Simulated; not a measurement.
# Random rutile alloy of IrO2 and SiO2 (96 atoms) in motion

How do the atoms of random rutile alloy of IrO2 and SiO2 (96 atoms) move, and what local order do they keep?

Main program and level: unnamed code; Kohn-Sham DFT, PBE, PAW (set soft_2), plane waves.

## Step 1: Set-up

The cell holds 96 atoms: 16 Si, 64 O and 16 Ir. Its edges and angles: a = 8.677 Å, b = 8.677 Å, c = 11.638 Å, α = 90.0°, β = 90.0°, γ = 90.0°. It derives from IrO2 (rutile) and SiO2, repeated 2×2×4. Rutile IrO2, 2 x 2 x 4 conventional cells, 16 of 32 Ir sites given to Si at random (x = 0.500), lattice by Vegard's rule (cell 4.338, 4.338, 2.909, 90, 90, 90); every coordinate displaced by a Gaussian of 0.07 Å.

What the set-up can't give: The host structure and its lattice constant were typed by rule, without a check against the phase diagram. The main run has no spin polarisation, so moments on Ir can't form in it, and no Hubbard term. Spin–orbit coupling is left out, which matters for the levels of the heavy elements.

## Step 2: Dynamics started at 600 K

A Langevin thermostat couples each atom to a heat bath, at the price of damped dynamics. The time step is 1.0 fs.

input.yaml reads:

```yaml
crystal:
  lattice:
    - [8.677, 0.0, 0.0]
    - [0.0, 8.677, 0.0]
    - [0.0, 0.0, 11.638]
  atoms:
    - { symbol: Si, position: [0.01703, 0.01709, 0.0029] }
    - { symbol: Si, position: [0.24927, 0.24694, 0.12538] }
    - { symbol: O, position: [0.1461, 0.1445, 0.98858] }
    - { symbol: O, position: [0.33617, 0.35729, 0.00601] }
    - { symbol: O, position: [0.10523, 0.40739, 0.13225] }
    - { symbol: O, position: [0.40602, 0.09794, 0.1297] }
    - { symbol: Ir, position: [0.00011, 0.00457, 0.25321] }
    - { symbol: Ir, position: [0.25419, 0.2426, 0.36587] }
    - { symbol: O, position: [0.15076, 0.15143, 0.25637] }
    - { symbol: O, position: [0.33459, 0.3354, 0.24583] }
    - { symbol: O, position: [0.08295, 0.39362, 0.37003] }
    - { symbol: O, position: [0.40763, 0.08793, 0.38128] }
    - { symbol: Ir, position: [0.98764, 0.99494, 0.50401] }
    - { symbol: Ir, position: [0.25508, 0.23637, 0.63019] }
    - { symbol: O, position: [0.14031, 0.13965, 0.51126] }
    - { symbol: O, position: [0.34553, 0.3634, 0.51156] }
    - { symbol: O, position: [0.08661, 0.41404, 0.62254] }
    - { symbol: O, position: [0.40047, 0.09558, 0.61864] }
    - { symbol: Si, position: [0.01121, 0.00885, 0.75087] }
    - { symbol: Ir, position: [0.2578, 0.2304, 0.87313] }
    - { symbol: O, position: [0.15098, 0.15143, 0.74901] }
    - { symbol: O, position: [0.33739, 0.34666, 0.75512] }
    - { symbol: O, position: [0.10341, 0.38802, 0.86637] }
    - { symbol: O, position: [0.40672, 0.08413, 0.88183] }
    - { symbol: Si, position: [0.99547, 0.49074, 0.00095] }
    - { symbol: Si, position: [0.26289, 0.73475, 0.11733] }
    - { symbol: O, position: [0.15817, 0.66147, 0.00355] }
    - { symbol: O, position: [0.35141, 0.84604, 0.00407] }
    - { symbol: O, position: [0.08516, 0.91308, 0.11858] }
    - { symbol: O, position: [0.41048, 0.60265, 0.12144] }
    - { symbol: Si, position: [0.01088, 0.50009, 0.25267] }
    - { symbol: Si, position: [0.24992, 0.74934, 0.38639] }
    - { symbol: O, position: [0.14197, 0.64864, 0.24767] }
    - { symbol: O, position: [0.35188, 0.84695, 0.25207] }
    - { symbol: O, position: [0.09954, 0.89678, 0.36881] }
    - { symbol: O, position: [0.39453, 0.58505, 0.37738] }
    - { symbol: Ir, position: [0.98914, 0.49233, 0.4981] }
    - { symbol: Ir, position: [0.25577, 0.75285, 0.62338] }
    - { symbol: O, position: [0.1529, 0.63626, 0.50437] }
    - { symbol: O, position: [0.35011, 0.85802, 0.48683] }
    - { symbol: O, position: [0.107, 0.90702, 0.62822] }
    - { symbol: O, position: [0.41929, 0.59438, 0.62961] }
    - { symbol: Ir, position: [0.00872, 0.508, 0.74881] }
    - { symbol: Si, position: [0.24835, 0.75501, 0.8675] }
    - { symbol: O, position: [0.14826, 0.65869, 0.74284] }
    - { symbol: O, position: [0.33539, 0.84732, 0.75455] }
    - { symbol: O, position: [0.09863, 0.89122, 0.85999] }
    - { symbol: O, position: [0.41024, 0.59756, 0.88688] }
    - { symbol: Si, position: [0.49783, 0.99854, 0.99928] }
    - { symbol: Ir, position: [0.75189, 0.25725, 0.13067] }
    - { symbol: O, position: [0.65413, 0.14267, 0.00165] }
    - { symbol: O, position: [0.84441, 0.35036, 0.99036] }
    - { symbol: O, position: [0.58887, 0.40507, 0.12084] }
    - { symbol: O, position: [0.90419, 0.092, 0.12547] }
    - { symbol: Si, position: [0.50654, 0.99526, 0.24568] }
    - { symbol: Ir, position: [0.75207, 0.25814, 0.37351] }
    - { symbol: O, position: [0.66659, 0.14297, 0.24738] }
    - { symbol: O, position: [0.84886, 0.33169, 0.24781] }
    - { symbol: O, position: [0.58901, 0.3993, 0.37731] }
    - { symbol: O, position: [0.90049, 0.09094, 0.38338] }
    - { symbol: Ir, position: [0.49745, 0.01994, 0.49448] }
    - { symbol: Ir, position: [0.75059, 0.25323, 0.63472] }
    - { symbol: O, position: [0.64218, 0.14982, 0.49539] }
    - { symbol: O, position: [0.8526, 0.3599, 0.49867] }
    - { symbol: O, position: [0.61187, 0.41178, 0.6305] }
    - { symbol: O, position: [0.88937, 0.09401, 0.62181] }
    - { symbol: Si, position: [0.50782, 0.98678, 0.75125] }
    - { symbol: Si, position: [0.74006, 0.25408, 0.86827] }
    - { symbol: O, position: [0.65669, 0.14595, 0.74405] }
    - { symbol: O, position: [0.84882, 0.34761, 0.74866] }
    - { symbol: O, position: [0.60979, 0.40311, 0.87712] }
    - { symbol: O, position: [0.90692, 0.0886, 0.86843] }
    - { symbol: Ir, position: [0.49425, 0.50612, 0.00584] }
    - { symbol: Si, position: [0.75773, 0.75807, 0.12755] }
    - { symbol: O, position: [0.66235, 0.66236, 0.99994] }
    - { symbol: O, position: [0.85487, 0.85148, 0.99667] }
    - { symbol: O, position: [0.5902, 0.90584, 0.12359] }
    - { symbol: O, position: [0.90077, 0.59075, 0.12681] }
    [... 12 atom lines left out ...]
    - { symbol: Si, position: [0.48883, 0.50265, 0.747] }
    - { symbol: Ir, position: [0.74807, 0.75301, 0.87714] }
    - { symbol: O, position: [0.64941, 0.64503, 0.76015] }
    - { symbol: O, position: [0.84334, 0.84626, 0.74711] }
    - { symbol: O, position: [0.61056, 0.91294, 0.88572] }
    - { symbol: O, position: [0.91492, 0.59931, 0.88166] }
kpoints:
  mp_grid: { grid: [1, 1, 1] }
hamiltonian:
  xc: pbe
scf:
  occupations: { method: gaussian, width: 0.025 }
output:
  forces: true
md:
  timestep: 1.0
  n_steps: 58
  ensemble: nvt_langevin
  temperature: 600
  initial_velocities: maxwell_boltzmann
  seed: 9053
```

Run with:

```console
$ dft run input.yaml --threads 8 --pin off --max-ram 15872MiB --backend cpu --events-out ev --progress --plain --runs-dir out
```

Numbers of over 12 decimals in the logs are rounded to 6 here.

The log of the run:

```text
Warning: md: disabling space-group detection — thermal motion breaks the input geometry's symmetry, so no spatial operation reduces the k-mesh or symmetrises the density; time reversal is kept, so that k and −k are solved as one point where they differ and the mesh holds both, and exact exchange and, on two spinor components, a DFT+U term hold to it where the run has them: [...]
Engine: dft, x86_64-unknown-linux-gnu
Pseudopotentials: kind: paw
Pseudopotential: Si, paw, valence charge 4, recommended cutoff 420 eV (normal), Si.paw
Pseudopotential: O, paw, valence charge 6, recommended cutoff 420 eV (normal), O.paw
Pseudopotential: Ir, paw, valence charge 17, recommended cutoff 420 eV (normal), Ir.paw
[... 5 lines on functional and potentials left out ...]
Crystal: 96 atoms, lattice volume = 876.229 Å³
Basis set: ecut = 420 eV, 17215 PW (Γ), exchange–correlation on 120×120×160 points (8 copies of the dense FFT grid, shifted against one another)
Bands: 456, of which v1, the nominal top of the filled ones, is band 360 counted from 1 (359 counted from 0)
Symmetry: 1 space group operations
k-points: 1
[... 7 lines on functional and potentials left out ...]
Initial density: superposition of atomic densities (neutral atoms: chi_scale 0, normalization atom), corrected by the library's trained network
Initial wavefunctions: pseudopotential atomic-orbital guess
Functional: x = pbe(κ = 0.804, μ = 0.219515), c = pbe(β = 0.066725)
SCF iter   1: F=—  HF=-237411.235002 eV  |F-HF|=—  |Δ(HF+E_count)|=         —  Δρ=1.59e-2  dr2=5.35e0  ethr=1.77e-3  ⟨swp⟩=6.0  Hψ=1878  notcnv=0  defer=9
preconditioner: auto → Resta (q_TF=auto, 2.640 Å⁻¹)  ε∞=5.4  [insulator: Δε(μ)=0.077 eV  Ē_g=14.469 eV  σ=0.025 eV  W_gap=0.97  n_scr=268 (ndim 8)  ℏωp=30.5 eV  f_vac=0.001  D(μ)=8.76/eV (n_scr^D=36)  ε∞_Penn≈5.4]
SCF iter   2: F=—  HF=-237410.909645 eV  |F-HF|=—  |Δ(HF+E_count)|=   3.25e-1  Δρ=6.61e-3  dr2=9.51e-1  ethr=7.43e-4  ⟨swp⟩=1.0  Hψ=525  notcnv=0  defer=36
SCF iter   3: F=—  HF=-237410.827605 eV  |F-HF|=—  |Δ(HF+E_count)|=   8.20e-2  Δρ=3.40e-3  dr2=1.41e-1  ethr=1.32e-4  ⟨swp⟩=2.0  Hψ=416  notcnv=0  defer=88
SCF iter   4: F=—  HF=-237410.817888 eV  |F-HF|=—  |Δ(HF+E_count)|=   9.72e-3  Δρ=2.36e-3  dr2=7.61e-2  ethr=1.96e-5  ⟨swp⟩=1.0  Hψ=368  notcnv=0  defer=88
SCF iter   5: F=—  HF=-237410.814760 eV  |F-HF|=—  |Δ(HF+E_count)|=   3.13e-3  Δρ=6.36e-4  dr2=4.34e-3  ethr=1.06e-5  ⟨swp⟩=1.0  Hψ=368  notcnv=0  defer=88
SCF iter   6: F=—  HF=-237410.814262 eV  |F-HF|=—  |Δ(HF+E_count)|=   4.98e-4  Δρ=3.76e-4  dr2=3.01e-3  ethr=6.03e-7  ⟨swp⟩=2.0  Hψ=552  notcnv=0  defer=88
SCF iter   7: F=—  HF=-237410.814126 eV  |F-HF|=—  |Δ(HF+E_count)|=   1.37e-4  Δρ=1.65e-4  dr2=6.58e-4  ethr=4.18e-7  ⟨swp⟩=1.0  Hψ=368  notcnv=0  defer=88
SCF iter   8: F=—  HF=-237410.814159 eV  |F-HF|=—  |Δ(HF+E_count)|=   3.34e-5  Δρ=7.95e-5  dr2=1.57e-4  ethr=9.14e-8  ⟨swp⟩=1.0  Hψ=368  notcnv=0  defer=88
SCF iter   9: F=—  HF=-237410.814142 eV  |F-HF|=—  |Δ(HF+E_count)|=   1.66e-5  Δρ=2.84e-5  dr2=2.00e-5  ethr=2.18e-8  ⟨swp⟩=1.0  Hψ=368  notcnv=0  defer=88
SCF iter  10: F=—  HF=-237410.813894 eV  |F-HF|=—  |Δ(HF+E_count)|=   2.49e-4  Δρ=1.42e-5  dr2=4.31e-6  ethr=2.78e-9  ⟨swp⟩=1.0  Hψ=368  notcnv=0  defer=88
SCF iter  11: F=—  HF=-237410.813893 eV  |F-HF|=—  |Δ(HF+E_count)|=   1.05e-7  Δρ=5.59e-6  dr2=7.39e-7  ethr=5.98e-10  ⟨swp⟩=1.0  Hψ=368  notcnv=0  defer=88
SCF iter  12: F=-237410.813893 eV  HF=-237410.813893 eV  |F-HF|=1.29e-8  |Δ(HF+E_count)|=   2.77e-8  Δρ=1.68e-6  dr2=2.18e-8  ethr=1.33e-11  ⟨swp⟩=3.0  Hψ=1418  notcnv=0
SCF 1 converged in 12 iterations: F = -237410.813893 eV  dr2 = 2.18e-8
  greatest PAW one-centre occupation: 1.000 electrons in one spin orbital (limit 2), on the Ir atom at site 60 (counted from 0), in its partial waves of l = 1
md step     0: t =     0.00 fs  T =   593.8 K  F+E_penalty+E_count = -237410.81389338 eV  E_kin = 7.367820 eV  (12 SCF iters)
[...]
md step     1: t =     1.00 fs  T =   629.7 K  F+E_penalty+E_count = -237411.15540911 eV  E_kin = 7.813838 eV  (10 SCF iters)
[...]
md step     2: t =     2.00 fs  T =   735.8 K  F+E_penalty+E_count = -237412.53600170 eV  E_kin = 9.130517 eV  (14 SCF iters)
md step     3: t =     3.00 fs  T =   909.4 K  F+E_penalty+E_count = -237414.74518692 eV  E_kin = 11.284127 eV  (14 SCF iters)
md step     4: t =     4.00 fs  T =  1133.8 K  F+E_penalty+E_count = -237417.55173521 eV  E_kin = 14.069623 eV  (13 SCF iters)
md step     5: t =     5.00 fs  T =  1340.1 K  F+E_penalty+E_count = -237420.64531900 eV  E_kin = 16.629162 eV  (10 SCF iters)
md step     6: t =     6.00 fs  T =  1573.4 K  F+E_penalty+E_count = -237423.75237431 eV  E_kin = 19.524637 eV  (9 SCF iters)
md step     7: t =     7.00 fs  T =  1773.9 K  F+E_penalty+E_count = -237426.67138802 eV  E_kin = 22.012303 eV  (8 SCF iters)
md step     8: t =     8.00 fs  T =  1954.8 K  F+E_penalty+E_count = -237429.19903559 eV  E_kin = 24.257601 eV  (8 SCF iters)
md step     9: t =     9.00 fs  T =  2089.7 K  F+E_penalty+E_count = -237431.20398658 eV  E_kin = 25.931575 eV  (9 SCF iters)
md step    10: t =    10.00 fs  T =  2174.2 K  F+E_penalty+E_count = -237432.62310919 eV  E_kin = 26.980145 eV  (11 SCF iters)
md step    11: t =    11.00 fs  T =  2212.5 K  F+E_penalty+E_count = -237433.40986860 eV  E_kin = 27.454547 eV  (8 SCF iters)
md step    12: t =    12.00 fs  T =  2199.4 K  F+E_penalty+E_count = -237433.58504772 eV  E_kin = 27.292683 eV  (9 SCF iters)
md step    13: t =    13.00 fs  T =  2126.8 K  F+E_penalty+E_count = -237433.23342425 eV  E_kin = 26.391429 eV  (8 SCF iters)
md step    14: t =    14.00 fs  T =  2033.5 K  F+E_penalty+E_count = -237432.48677412 eV  E_kin = 25.233492 eV  (8 SCF iters)
md step    15: t =    15.00 fs  T =  1941.4 K  F+E_penalty+E_count = -237431.45637153 eV  E_kin = 24.090155 eV  (7 SCF iters)
md step    16: t =    16.00 fs  T =  1823.9 K  F+E_penalty+E_count = -237430.25150004 eV  E_kin = 22.633098 eV  (7 SCF iters)
md step    17: t =    17.00 fs  T =  1722.5 K  F+E_penalty+E_count = -237429.00503685 eV  E_kin = 21.374317 eV  (7 SCF iters)
md step    18: t =    18.00 fs  T =  1613.1 K  F+E_penalty+E_count = -237427.84529161 eV  E_kin = 20.016568 eV  (7 SCF iters)
md step    19: t =    19.00 fs  T =  1494.5 K  F+E_penalty+E_count = -237426.88675699 eV  E_kin = 18.544793 eV  (8 SCF iters)
md step    20: t =    20.00 fs  T =  1419.4 K  F+E_penalty+E_count = -237426.20747879 eV  E_kin = 17.613196 eV  (10 SCF iters)
md step    21: t =    21.00 fs  T =  1391.1 K  F+E_penalty+E_count = -237425.83435132 eV  E_kin = 17.262714 eV  (6 SCF iters)
md step    22: t =    22.00 fs  T =  1356.8 K  F+E_penalty+E_count = -237425.72498509 eV  E_kin = 16.836344 eV  (6 SCF iters)
md step    23: t =    23.00 fs  T =  1356.5 K  F+E_penalty+E_count = -237425.84701318 eV  E_kin = 16.832440 eV  (6 SCF iters)
[...]
md step    51: t =    51.00 fs  T =  1196.6 K  F+E_penalty+E_count = -237429.22417133 eV  E_kin = 14.849065 eV  (8 SCF iters)
md step    52: t =    52.00 fs  T =  1200.7 K  F+E_penalty+E_count = -237429.39493862 eV  E_kin = 14.899330 eV  (9 SCF iters)
md step    53: t =    53.00 fs  T =  1200.1 K  F+E_penalty+E_count = -237429.62622380 eV  E_kin = 14.891920 eV  (8 SCF iters)
md step    54: t =    54.00 fs  T =  1194.7 K  F+E_penalty+E_count = -237429.92102212 eV  E_kin = 14.824406 eV  (9 SCF iters)
md step    55: t =    55.00 fs  T =  1219.7 K  F+E_penalty+E_count = -237430.27314434 eV  E_kin = 15.135812 eV  (8 SCF iters)
md step    56: t =    56.00 fs  T =  1208.3 K  F+E_penalty+E_count = -237430.66256626 eV  E_kin = 14.993820 eV  (8 SCF iters)
md step    57: t =    57.00 fs  T =  1220.8 K  F+E_penalty+E_count = -237431.05690149 eV  E_kin = 15.149404 eV  (8 SCF iters)
[...]
md step    58: t =    58.00 fs  T =  1251.9 K  F+E_penalty+E_count = -237431.43468354 eV  E_kin = 15.535286 eV  (10 SCF iters)
SCF converged after 10 iterations
Free energy (F): -237431.434684 eV
Harris-Foulkes:  -237431.434684 eV  (|F-HF|=2.06e-8)
Internal energy: -237431.412952 eV  (E = F + TS)
E sigma→0 (E₀):  -237431.423818 eV
Entropy (-TS):   -0.021732 eV (-0.226 meV/atom)
Fermi energy:    13.437658 eV
--- Per-component energies (eV) ---
  E_band       = -3106.791562
  E_kinetic    = 22107.298576
  E_local      = -50541.287946  (includes V_loc(G=0)·N_el)
  E_nonlocal   = 4623.321104
  E_hartree    = 19194.463761
  E_xc         = -9912.832044
  E_vxc        = -11611.202379  (∫ρ·V_xc dr)
  E_paw        = -165931.922811  (= ΣΔE_a)
  E_vpaw       = -6074.009884  (= ΣTr[D̂ρ^β])
  E_aug_tail   = 0.161466  (compensation charges beyond the density's cutoff)
  E_ewald      = -56970.615058
  E_smearing   = -0.021732  (= −TS)
  E_closure    = -0.000000  (closes the sum)
  Σ components = -237431.434684   (vs F -237431.434684, Δ=0.00e0)
--- Forces (eV/Å), atoms counted from 1 ---
  atom   1  Si     1.66444838     0.37480315    -1.59124581
  atom   2  Si    -2.85257895    -0.37357684     2.78007002
  atom   3  O     -1.29236774    -1.13508695     2.45859347
  atom   4  O      2.03034363     3.12821785    -1.45391732
  atom   5  O     -0.65171997    -0.08785678    -1.26539608
  atom   6  O      2.96026073    -2.46793636     0.02017953
  atom   7  Ir     1.47750350     0.13819955     2.63060666
  atom   8  Ir     2.76223623    -0.74437797     2.71938038
  atom   9  O      0.72004131     0.48489926    -3.16007530
  atom  10  O     -1.34583037    -1.66173462     0.27611675
  atom  11  O      0.14269202    -1.81167995     1.43335187
  atom  12  O     -0.89190672    -0.02262481    -2.74659808
  atom  13  Ir     0.35754443     0.60440963    -3.59748406
  atom  14  Ir     3.26079379    -5.69962289    -0.87107450
[...]
atom  95  O      2.99007378    -2.33234087    -1.46602060
  atom  96  O     -1.74948515     1.91134037    -0.29628721
  max |Σ_I F_I| component: 7.87e-5 eV/Å
--- MD trajectory: 58 steps, t = 0.0 → 58.0 fs ---
  final state: T = 1251.9 K   F+E_penalty+E_count = -237431.43468354 eV   E_kin = 15.535286 eV
```

The job ended after 2.5 min (8 threads of Intel Xeon 6975P-C (Granite Rapids), shared host; peak memory 1.6 GiB; 18 min of CPU time).

The program notes that it switched symmetry off.

Rows from the run:

| time (fs) | T (K) | potential (meV/atom) |
| --- | --- | --- |
| 0.0 | 594 | 0.0 |
| 4.0 | 1134 | -70.2 |
| 8.0 | 1955 | -191.5 |
| 12.0 | 2199 | -237.2 |
| 15.0 | 1941 | -215.0 |
| 19.0 | 1494 | -167.4 |
| 23.0 | 1356 | -156.6 |
| 27.0 | 1420 | -176.3 |
| 31.0 | 1486 | -195.2 |
| 35.0 | 1542 | -203.9 |
| 39.0 | 1517 | -207.6 |
| 43.0 | 1415 | -203.6 |
| 46.0 | 1327 | -196.6 |
| 50.0 | 1204 | -190.9 |
| 54.0 | 1195 | -199.0 |
| 58.0 | 1252 | -214.8 |

Mean square displacement from the first frame to the last: Si 0.060 Å², O 0.069 Å², Ir 0.044 Å².

Mean square displacement against time lag:

| time lag (fs) | Ir (Å²) | O (Å²) | Si (Å²) |
| --- | --- | --- | --- |
| 1.0 | 2.1e-5 | 2.3e-4 | 1.2e-4 |
| 2.0 | 8.3e-5 | 9.1e-4 | 4.8e-4 |
| 3.0 | 1.9e-4 | 0.00205 | 0.00109 |
| 4.0 | 3.4e-4 | 0.00363 | 0.00193 |
| 5.0 | 5.3e-4 | 0.00563 | 0.00300 |
| 6.0 | 7.6e-4 | 0.00802 | 0.00431 |
| 8.0 | 0.00136 | 0.0138 | 0.00756 |
| 9.0 | 0.00172 | 0.0171 | 0.00949 |
| 10.0 | 0.00212 | 0.0207 | 0.0116 |
| 11.0 | 0.00256 | 0.0243 | 0.0139 |
| 12.0 | 0.00304 | 0.0281 | 0.0163 |
| 13.0 | 0.00356 | 0.0319 | 0.0189 |
| 15.0 | 0.00471 | 0.0392 | 0.0243 |
| 16.0 | 0.00533 | 0.0427 | 0.0271 |
| 17.0 | 0.00598 | 0.0460 | 0.0300 |
| 18.0 | 0.00667 | 0.0491 | 0.0328 |
| 19.0 | 0.00739 | 0.0519 | 0.0357 |
| 20.0 | 0.00813 | 0.0544 | 0.0386 |
| 22.0 | 0.00970 | 0.0583 | 0.0441 |
| 23.0 | 0.0105 | 0.0598 | 0.0468 |
| 24.0 | 0.0114 | 0.0610 | 0.0493 |
| 25.0 | 0.0122 | 0.0618 | 0.0517 |
| 26.0 | 0.0131 | 0.0623 | 0.0540 |
| 27.0 | 0.0140 | 0.0625 | 0.0562 |
| 29.0 | 0.0159 | 0.0622 | 0.0600 |

Over the second half of 58 fs the temperature averages 1373 K, falling from about 1501 to 1214 K (means over the first and last quarter of that half). From first frame to last O has the largest mean square displacement, 0.069 Å² at the end; the farthest move is 0.58 Å. The mean temperature of 1373 K lies well off the 600 K of the input, so the thermostat hasn't yet brought the run to equilibrium. The count of bonds goes from 191 in the first frame to 191 in the last, by one set of cutoffs: 1 pairs passed out of them and 1 came within. The run spans 0.06 ps, too short for its means to be equilibrium values.

(Part 1 of 2 ends here.)

[Logs are printed without paths, hosts, clocks, repeated set-up lines and the standing remarks that a program may print on its own settings, such as how far it seeks lower states.]

[Hosts, paths, dates, database ids (printed as entryN), source tags and the programs' standing remarks are cut or masked in the printed files.]
